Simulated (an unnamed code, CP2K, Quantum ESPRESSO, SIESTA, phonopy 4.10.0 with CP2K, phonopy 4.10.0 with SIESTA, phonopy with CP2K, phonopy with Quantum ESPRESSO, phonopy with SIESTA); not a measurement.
# Ba3GeS (Pm-3m): zone-centre modes from displaced atoms, part 3 of 3

Is this structure of Ba3GeS (Pm-3m) stable at the zone centre, and do the programs agree?

Quantum ESPRESSO 7.5; DFT LDA, scalar-relativistic, plane waves, JTH PAW pseudopotentials (first level; the others are named where they enter).

So far, highest optical zone-centre mode (no LO-TO term) (cm⁻¹): step 5 (force constants by phonopy, Quantum ESPRESSO LDA (own cell)) 265; step 8 (force constants by phonopy, SIESTA LDA DZP (own cell)) 304.

The structure was built from a prototype and need not be the compound's stable phase.

### Step 11. From forces to phonons, SIESTA LDA TZP

Level of this step: DFT LDA, numerical atomic orbitals (TZP), PseudoDojo norm-conserving pseudopotentials converted to PSML (phonopy 4.10.0 with SIESTA).

Input file phonons.py:

```python
import numpy as np
import phonopy

ph = phonopy.load('phonopy_disp.yaml', produce_fc=False, is_nac=False)
f = np.load('forces.npy')
ph.forces = f - f.mean(axis=1, keepdims=True)
ph.produce_force_constants()
ph.symmetrize_force_constants()
ph.run_qpoints([[0, 0, 0]])
print('THz', np.round(ph.qpoints.frequencies[0], 3))
ph.set_irreps([0, 0, 0], degeneracy_tolerance=0.05)
ph.show_irreps()
```

On the command line:

```bash
$ python phonons.py
```

Log:

```text
THz [-1.394 -1.394 -1.394 -0.    -0.     0.     0.471  0.471  0.471  3.478
  3.478  3.478 10.433 10.433 10.433]

-------------------------------
  Irreducible representations
-------------------------------
q-point: [0. 0. 0.]
Point group: m-3m
Point group at q-point: m-3m

Original rotation matrices:

     1         2         3         4         5         6
 --------  --------  --------  --------  --------  --------
  1  0  0  -1  0  0   0 -1  0   0  1  0  -1  0  0   1  0  0
  0  1  0   0 -1  0   1  0  0  -1  0  0   0 -1  0   0  1  0
  0  0  1   0  0 -1   0  0  1   0  0 -1   0  0  1   0  0 -1

     7         8         9        10        11        12
 --------  --------  --------  --------  --------  --------
[...]
13        14        15        16        17        18
 --------  --------  --------  --------  --------  --------
[...]
37        38        39        40        41        42
[...]
43        44        45        46        47        48
[...]
Transformation matrix:

 1.000  0.000  0.000
 0.000  1.000  0.000
[...]
C2        sgd       C3        S6        C4        S4
[...]
C3        S6        C2        sgd       C3        S6
[...]
C4        S4        C3        S6        C4        S4
[...]
C3        S6        C2        sgd       C3        S6
 --------  --------  --------  --------  --------  --------
[...]
C2        sgd       C3        S6        C4        S4
 --------  --------  --------  --------  --------  --------
[...]
0  0 -1   0  0  1   0  0 -1   0  0  1   0  0 -1   0  0  1
  0 -1  0   0  1  0  -1  0  0   1  0  0   0  1  0   0 -1  0

Character table:

  1 (  -1.394): T1u
    ( 3,   0.0) ( 3, 180.0) ( 1,   0.0) ( 1, 180.0) ( 1, 180.0) ( 1,   0.0)
    ( 1,   0.0) ( 1, 180.0) ( 1, 180.0) ( 1,   0.0) ( 1, 180.0) ( 1,   0.0)
    ( 1, 180.0) ( 1,   0.0) ( 1, 180.0) ( 1,   0.0) ( 0,   0.0) ( 0,   0.0)
[...]
4 (  -0.000): T1u
[...]
7 (   0.471): T2u
[...]
10 (   3.478): T1u
[...]
13 (  10.433): T1u
[...]
( 0,   0.0) ( 0,   0.0) ( 1, 180.0) ( 1,   0.0) ( 0,   0.0) ( 0,   0.0)
    ( 1, 180.0) ( 1,   0.0) ( 0,   0.0) ( 0,   0.0) ( 1,   0.0) ( 1, 180.0)
```

Worked out from the results:

```yaml
highest_optical_zone_centre_mode_no_lo_to_term: 348 cm⁻¹
lowest_optical_zone_centre_mode: -46.51 cm⁻¹
```

No LO-TO term; unit eigenvectors of the mass-weighted matrix. The modes at Γ (shares of kinetic energy by element, %) (negative means imaginary):

```
mode  frequency (cm⁻¹)  symmetry  Ge %  S %  Ba %
   1             -46.5       T1u    80    0    20
   2             -46.5       T1u    80    0    20
   3             -46.5       T1u    80    0    20
   4               0.0       T1u    14    6    80
   5               0.0       T1u    14    6    80
   6               0.0       T1u    14    6    80
   7              15.7       T2u     0    0   100
   8              15.7       T2u     0    0   100
   9              15.7       T2u     0    0   100
  10             116.0       T1u     6   13    81
  11             116.0       T1u     6   13    81
  12             116.0       T1u     6   13    81
  13             348.0       T1u     0   80    20
  14             348.0       T1u     0   80    20
  15             348.0       T1u     0   80    20
```

The highest optical mode goes from 265 cm⁻¹ in the first level to 348 cm⁻¹ in the same cell.

### Step 12. Side by side: Quantum ESPRESSO LDA JTH PAW 50 (own cell) and SIESTA LDA TZP

Numbers from this step:

| Item | Value |
| --- | --- |
| root-mean-square difference | 50.17 cm⁻¹ |
| largest difference | 83.14 cm⁻¹ |

Optical modes, paired by symmetry label. Frequencies side by side, by row:

```
q (reciprocal lattice)  mode  Quantum ESPRESSO LDA JTH PAW 50 (own cell) (cm⁻¹)  SIESTA LDA TZP (cm⁻¹)
                 0 0 0     1                                             -49.92                 -46.51
                 0 0 0     2                                             -49.92                 -46.51
                 0 0 0     3                                             -49.92                 -46.51
                 0 0 0     4                                             -27.26                  15.72
                 0 0 0     5                                             -27.26                  15.72
                 0 0 0     6                                             -27.26                  15.72
                 0 0 0    10                                              80.01                    116
                 0 0 0    11                                              80.01                    116
                 0 0 0    12                                              80.01                    116
                 0 0 0    13                                              264.9                    348
                 0 0 0    14                                              264.9                    348
                 0 0 0    15                                              264.9                    348
```

The largest difference on the solved modes is 83.1 cm⁻¹, 31 % of the first level's highest frequency, on a mode that goes from 265 to 348 cm⁻¹.

### Step 13. Forces on displaced atoms, CP2K GFN1-xTB

Extended tight binding keeps a minimal basis and fitted matrix elements, to save cost against DFT; its parameters were fitted to molecules.

This step: GFN1-xTB tight binding, periodic (CP2K 2026.2).

Input file forces.py:

```python
import os
import numpy as np
from ase.io import read, write
from ase.calculators.cp2k import CP2K
from glob import glob

INP = '''&FORCE_EVAL
 &DFT
  &QS
   METHOD xTB
   EPS_DEFAULT 1E-12
   &XTB
    GFN_TYPE 1
    DO_EWALD T
    CHECK_ATOMIC_CHARGES F
   &END
  &END
  &POISSON
   &EWALD
    EWALD_TYPE SPME
    ALPHA 1.0
    GMAX 75
   &END
  &END
  &KPOINTS
   SCHEME MONKHORST-PACK 6 6 6
   GAMMA_CENTERED T
  &END
  &SCF
   EPS_SCF 1E-6
   SCF_GUESS ATOMIC
   ADDED_MOS 10
   &DIAGONALIZATION
   &END
   &MIXING
    METHOD BROYDEN_MIXING
    ALPHA 0.2
    NBUFFER 10
   &END
   &SMEAR
    METHOD FERMI_DIRAC
    ELECTRONIC_TEMPERATURE 1160
   &END
  &END
 &END
&END'''

def calculator(label):
    return CP2K(command='mpirun -n 4 cp2k.psmp -s', label=label, xc=None, basis_set=None, basis_set_file=None, potential_file=None,
                pseudo_potential=None, cutoff=None, max_scf=200, poisson_solver=None, stress_tensor=False, print_level='MEDIUM', inp=INP)

forces = []
for name in sorted(glob('POSCAR-*')):
    atoms = read(name, format='vasp')
    atoms.calc = calculator(name.replace('POSCAR', 'disp'))
    forces.append(atoms.get_forces())
    print(name, 'energy', round(atoms.get_potential_energy(), 6), 'eV  largest force', round(float(abs(forces[-1]).max()), 5), 'eV/A', flush=True)
    atoms.calc.close()
np.save('forces.npy', np.array(forces))
```

Input file POSCAR:

```
Ge S  Ba
 1.0000000000000000
     5.8345852999999996    0.0000000000000000    0.0000000000000000
     0.0000000000000000    5.8345852999999996    0.0000000000000000
     0.0000000000000000    0.0000000000000000    5.8345852999999996
 Ge  S   Ba 
   1   1   3
Direct
  0.0000000000000000  0.0000000000000000  0.0000000000000000
  0.4999999999999999  0.4999999999999999  0.4999999999999999
  0.4999999999999999  0.4999999999999999  0.0000000000000000
  0.4999999999999999  0.0000000000000000  0.4999999999999999
  0.0000000000000000  0.4999999999999999  0.4999999999999999
```

Input file displace.py:

```python
import phonopy
from phonopy.interface.calculator import read_crystal_structure, write_supercells_with_displacements

cell, info = read_crystal_structure('POSCAR', interface_mode='vasp')
ph = phonopy.Phonopy(cell, supercell_matrix=[1, 1, 1], primitive_matrix='P')
ph.generate_displacements(distance=0.03)
write_supercells_with_displacements('vasp', ph.supercell, ph.supercells_with_displacements)
ph.save('phonopy_disp.yaml')
print(len(ph.supercells_with_displacements), 'displaced supercells of', len(ph.supercell), 'atoms')
```

On the command line:

```bash
$ python displace.py
$ python forces.py
```

Log:

```text
POSCAR-001 energy -191.510422 eV  largest force 0.02277 eV/A
POSCAR-002 energy -191.507694 eV  largest force 0.14159 eV/A
POSCAR-003 energy -191.509018 eV  largest force 0.12145 eV/A
```

Numbers from this step:

```yaml
net_force_left_over_by_displaced_cell: 0, 0, 0 eV/Å
```

The largest force components lie between 0.023 and 0.14 eV/Å.

### Step 14. Force constants by phonopy, CP2K GFN1-xTB

phonons.py is that of step 11.

On the command line:

```bash
$ python phonons.py
```

Log:

```text
THz [-1.846 -1.846 -1.846 -0.565 -0.565 -0.565 -0.     0.     0.     1.891
  1.891  1.891  6.615  6.615  6.615]

-------------------------------
  Irreducible representations
-------------------------------
q-point: [0. 0. 0.]
Point group: m-3m
Point group at q-point: m-3m

Original rotation matrices:

     1         2         3         4         5         6
 --------  --------  --------  --------  --------  --------
  1  0  0  -1  0  0   0 -1  0   0  1  0  -1  0  0   1  0  0
  0  1  0   0 -1  0   1  0  0  -1  0  0   0 -1  0   0  1  0
  0  0  1   0  0 -1   0  0  1   0  0 -1   0  0  1   0  0 -1

     7         8         9        10        11        12
 --------  --------  --------  --------  --------  --------
[...]
13        14        15        16        17        18
 --------  --------  --------  --------  --------  --------
[...]
37        38        39        40        41        42
[...]
43        44        45        46        47        48
[...]
Transformation matrix:

 1.000  0.000  0.000
 0.000  1.000  0.000
[...]
C2        sgd       C3        S6        C4        S4
[...]
C3        S6        C2        sgd       C3        S6
[...]
C4        S4        C3        S6        C4        S4
[...]
C3        S6        C2        sgd       C3        S6
 --------  --------  --------  --------  --------  --------
[...]
C2        sgd       C3        S6        C4        S4
 --------  --------  --------  --------  --------  --------
[...]
0  0 -1   0  0  1   0  0 -1   0  0  1   0  0 -1   0  0  1
  0 -1  0   0  1  0  -1  0  0   1  0  0   0  1  0   0 -1  0

Character table:

  1 (  -1.846): T1u
    ( 3,   0.0) ( 3, 180.0) ( 1,   0.0) ( 1, 180.0) ( 1, 180.0) ( 1,   0.0)
    ( 1,   0.0) ( 1, 180.0) ( 1, 180.0) ( 1,   0.0) ( 1, 180.0) ( 1,   0.0)
    ( 1, 180.0) ( 1,   0.0) ( 1, 180.0) ( 1,   0.0) ( 0,   0.0) ( 0,   0.0)
[...]
4 (  -0.565): T2u
[...]
7 (  -0.000): T1u
[...]
10 (   1.891): T1u
[...]
13 (   6.615): T1u
[...]
( 0,   0.0) ( 0,   0.0) ( 1, 180.0) ( 1,   0.0) ( 0,   0.0) ( 0,   0.0)
    ( 1, 180.0) ( 1,   0.0) ( 0,   0.0) ( 0,   0.0) ( 1,   0.0) ( 1, 180.0)
```

Numbers from this step:

```
highest optical zone-centre mode (no LO-TO term) : 220.7 cm⁻¹
lowest optical zone-centre mode                  : -61.57 cm⁻¹
```

No LO-TO term; unit eigenvectors of the mass-weighted matrix. The modes at Γ (shares of kinetic energy by element, %) (negative means imaginary):

```
mode  frequency (cm⁻¹)  symmetry  Ge %  S %  Ba %
   1             -61.6       T1u    81    0    19
   2             -61.6       T1u    81    0    19
   3             -61.6       T1u    81    0    19
   4             -18.9       T2u     0    0   100
   5             -18.9       T2u     0    0   100
   6             -18.9       T2u     0    0   100
   7               0.0       T1u    14    6    80
   8               0.0       T1u    14    6    80
   9               0.0       T1u    14    6    80
  10              63.1       T1u     5   13    82
  11              63.1       T1u     5   13    82
  12              63.1       T1u     5   13    82
  13             220.7       T1u     0   81    19
  14             220.7       T1u     0   81    19
  15             220.7       T1u     0   81    19
```

Displacements in mode 2 (-61.6 cm⁻¹), the largest set to 1:
```
Ge1  0.02 -0.03  1.00
S2   0.00  0.00  0.01
Ba3 -0.01  0.01 -0.03
Ba4 -0.01  0.00 -0.25
Ba5  0.00  0.01 -0.25
```

Displacements in mode 14 (220.7 cm⁻¹), the largest set to 1:
```
Ge1  0.00 -0.01 -0.01
S2   0.00  0.45  1.00
Ba3  0.00  0.00 -0.23
Ba4  0.00 -0.11  0.00
Ba5  0.00  0.00  0.00
```

The highest optical mode goes from 265 cm⁻¹ in the first level to 221 cm⁻¹ in the same cell, which was relaxed with LDA and not with GFN1-xTB.

### Step 15. Side by side: Quantum ESPRESSO LDA JTH PAW 50 (own cell) and CP2K GFN1-xTB

Worked out from the results:

```yaml
root_mean_square_difference: 24.73 cm⁻¹
largest_difference: 44.2 cm⁻¹
```

Optical modes, paired by symmetry label. Frequencies side by side, by row:

```
q (reciprocal lattice)  mode  Quantum ESPRESSO LDA JTH PAW 50 (own cell) (cm⁻¹)  CP2K GFN1-xTB (cm⁻¹)
                 0 0 0     1                                             -49.92                -61.57
                 0 0 0     2                                             -49.92                -61.57
                 0 0 0     3                                             -49.92                -61.57
                 0 0 0     4                                             -27.26                -18.85
                 0 0 0     5                                             -27.26                -18.85
                 0 0 0     6                                             -27.26                -18.85
                 0 0 0    10                                              80.01                 63.08
                 0 0 0    11                                              80.01                 63.08
                 0 0 0    12                                              80.01                 63.08
                 0 0 0    13                                              264.9                 220.7
                 0 0 0    14                                              264.9                 220.7
                 0 0 0    15                                              264.9                 220.7
```

The largest difference on the solved modes is 44.2 cm⁻¹, 17 % of the first level's highest frequency, on a mode that goes from 265 to 221 cm⁻¹.

### Step 16. The ladder

Results are set side by side.

Optical modes at the zone centre, no LO-TO term. Levels:

```
                                     level  volume (Å³/atom)  highest (cm⁻¹)  median (cm⁻¹)  lowest optical (cm⁻¹)  imaginary modes
Quantum ESPRESSO LDA JTH PAW 50 (own cell)             39.73           264.9           26.4                  -49.9                6
                 SIESTA LDA DZP (own cell)             42.72           304.4           69.8                  -42.3                3
                            SIESTA LDA TZP             39.73             348           65.9                  -46.5                3
                             CP2K GFN1-xTB             39.73           220.7           22.1                  -61.6                6
```

The highest mode spans 220.7 to 348.0 cm⁻¹ over the rows.

### Step 17. What came out

| Item | Value |
| --- | --- |
| space group after relaxation | Pm-3m |
| highest and lowest optical mode, Quantum ESPRESSO LDA JTH PAW 50 (own cell) | 265 and -50 cm⁻¹ |
| highest and lowest optical mode, SIESTA LDA DZP (own cell) | 304 and -42 cm⁻¹ |
| highest and lowest optical mode, SIESTA LDA TZP | 348 and -46 cm⁻¹ |
| highest and lowest optical mode, CP2K GFN1-xTB | 221 and -62 cm⁻¹ |
| highest optical zone-centre mode (no LO-TO term) (first level) | 264.9 cm⁻¹ |

**Reading.** With Quantum ESPRESSO LDA the optical modes of Ba3GeS at the zone centre run from 50i to 265 cm⁻¹, so the structure is a saddle point at this level. In the first level's cell, CP2K GFN1-xTB misses Quantum ESPRESSO LDA JTH PAW 50 by 9.3 %, and SIESTA LDA TZP, the farthest of those kept, misses it by 19 % of its highest frequency (root mean square). Each in its own relaxed cell, SIESTA LDA DZP misses Quantum ESPRESSO LDA JTH PAW 50 by 14 % of its highest frequency (root mean square). Of the further levels SIESTA LDA DZP (own cell) and SIESTA LDA TZP stand closest, 8.4 % apart by the same measure, nearer to each other than either is to the first. Imaginary modes count as negative numbers here; near zero a small change of the force constants moves a frequency far, so these shares overstate differences in soft modes and another measure could rank the levels otherwise. Run on this crystal but set aside and not shown: SIESTA LDA DZP (a grid too coarse for forces; it missed the first level by 133 % in the root mean square). Every level has imaginary modes at the zone centre, so this structure is a saddle point. Fitted and semiempirical models are trusted only near the systems that they were fitted to. These are harmonic frequencies at zero temperature: anharmonic shifts and linewidths and thermal expansion are left out. Spin-orbit coupling is left out, which can matter for the heavy elements here. The functional closes or nearly closes the gap here, so the crystal was run with smearing as for a metal, whatever it is in nature. The unnamed code's run uses PAW files made for PBE under another functional. The structure is a hypothetical one, built on a prototype. The electrons are smeared by 0.0999611 and 0.1 eV in the forces, which acts like an electron temperature; in a metal or semimetal, modes can move by several per cent with it and with the k mesh.

[Host names and launcher messages were left out of these logs when they were recorded.]

[Logs are printed without paths, hosts, clocks, repeated set-up lines and the standing remarks that a program may print on its own settings, such as how far it seeks lower states.]

[Hosts, paths, dates, database ids (printed as entryN), source tags and the programs' standing remarks are cut or masked in the printed files.]
